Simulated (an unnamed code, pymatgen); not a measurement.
## Indexing a powder pattern

The list is the powder pattern of one crystalline phase, taken with neutrons of λ = 1.594 Å. It contains Ta and H.

The pattern is calculated, not measured: kinematic powder neutron diffraction, constant wavelength, bound coherent scattering lengths of natural elements, Lorentz factor 1/(sin² θ cos θ), nuclear scattering alone (pymatgen; no thermal factor). Listed are lines of intensity 1 or more between 0° and 90°.

```
2θ (°)      I
31.095   96.0
44.551  100.0
55.324    7.6
64.834    4.5
73.647   92.5
82.075   81.8
```

Q: What are the crystal system, the lattice parameters and the possible space groups?

Take 1/d² = (2 sin θ/λ)² for each line. The values are whole multiples N of one number, 0.113103 Å⁻², so the metric is cubic with N = h² + k² + l².

| 2θ (°) | 1/d² (Å⁻²) | N | hkl | a = d√N (Å) |
| --- | --- | --- | --- | --- |
| 31.095 | 0.11310 | 1 | 100 | 2.9735 |
| 44.551 | 0.22620 | 2 | 110 | 2.9735 |
| 55.324 | 0.33931 | 3 | 111 | 2.9735 |
| 64.834 | 0.45242 | 4 | 200 | 2.9735 |
| 73.647 | 0.56552 | 5 | 210 | 2.9735 |
| 82.075 | 0.67861 | 6 | 211 | 2.9735 |

Cell: a = 2.9735 Å; volume 26.3 Å³.

In the true structure no condition holds for general hkl: the lattice is primitive. The space group sets no further condition on zones or rows. Absences alone leave P23, Pm-3, P432, P-43m and Pm-3m; intensities must choose among them.

The lines alone don't give the cell's content. In the model, 1 formula unit of TaH3 fills the cell, 6.6 Å³ a site, density 11.62 g/cm³.

Structure used (TaH₃, Pm-3m (no. 221)):

```
site  atom    x    y  z
  1a    Ta    0    0  0
  3c     H  1/2  1/2  0
```

The structure is made up (other elements in a known structure type) and was relaxed with DFT (r2SCAN) in that symmetry; it need not be stable.

Run times and hardware (TaH3), all on 4 threads of Intel Xeon Platinum 8375C at 2.90GHz (Ice Lake), shared host:

| program | run | level | atoms | k-mesh | cutoff | wall time |
| --- | --- | --- | --- | --- | --- | --- |
| pymatgen | neutron powder pattern | – | – | – | – | 1.4 s |
| unnamed code | cell relaxation | r2SCAN | 4 | 9×9×9 | 500 eV | 2.4 s |

[Logs are printed without paths, hosts, clocks, repeated set-up lines and the standing remarks that a program may print on its own settings, such as how far it seeks lower states.]

[A formula made up here can match a known compound.]
